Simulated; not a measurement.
Computed results, one entry a study.

```json
{"subject": "λ, α²F and ρ(T) of Nb(110) film of 5 layers", "lattice_ang": [[1.6397, 2.2266, 0.0], [-1.6397, 2.2266, 0.0], [0.0, 0.0, 42.4676]], "atoms": [["Nb", 1.0, 1.0, 0.1264], ["Nb", 0.5, 0.5, 0.182], ["Nb", 1.0, 1.0, 0.2394], ["Nb", 0.5, 0.5, 0.2968], ["Nb", 1.0, 1.0, 0.3524]], "method": "DFT PBE, scalar-relativistic, plane waves, PAW; PAW set soft_1", "program": "unnamed code", "settings_of_one_run": "cutoff 420 eV, 9×9×1 k-mesh, Methfessel-Paxton occupations, smearing width 0.2 eV, 12×12×1 scattering mesh, 3×3×1 q-mesh, PAW set soft 1", "cost": "6 runs, 23 min in all on 8 threads of Arm Neoverse V2, shared host (the runs of this entry)", "notes": "In doubt: the program doubts the meshes or the phonons of the coupling sums (in some of the runs), which bears on λ, Tc and transport values. Values taken over the cell’s volume include its vacuum. The program’s warnings: symmetry narrowed by fft grid and vibrations at or below zero. The resistivity is not converged: the component that moves most changes by 15 % between the two finest meshes at 300 K. The structure is a hand-built model. In the run quoted no mode is imaginary at the wavevectors of the 3×3×1 mesh; wavevectors off that mesh are interpolated. Only scattering by harmonic phonons counts; impurities, grain boundaries and thermal expansion are left out. The structure was built by hand as an ordered model, and its stability against other phases was not tested.", "results": {"run": "PBE, q 3×3×1, k 9×9×1, scattering 12×12×1", "coupling_constant_lambda": "1.02", "log_mean_phonon_energy_omega_log": "13.7 meV", "states_at_the_fermi_level": "3.37 states/eV/spin/cell", "sheet_resistance_at_300_k": "168 Ω per square", "change_between_its_two_finest_scattering_meshes": "λ 16 %, resistivity at 300 K 15 %", "time_of_that_run": "14 min"}}
```

[Logs are printed without paths, hosts, clocks, repeated set-up lines and the standing remarks that a program may print on its own settings, such as how far it seeks lower states.]

[Hosts, paths, dates, database ids (printed as entryN), source tags and the programs' standing remarks are cut or masked in the printed files.]
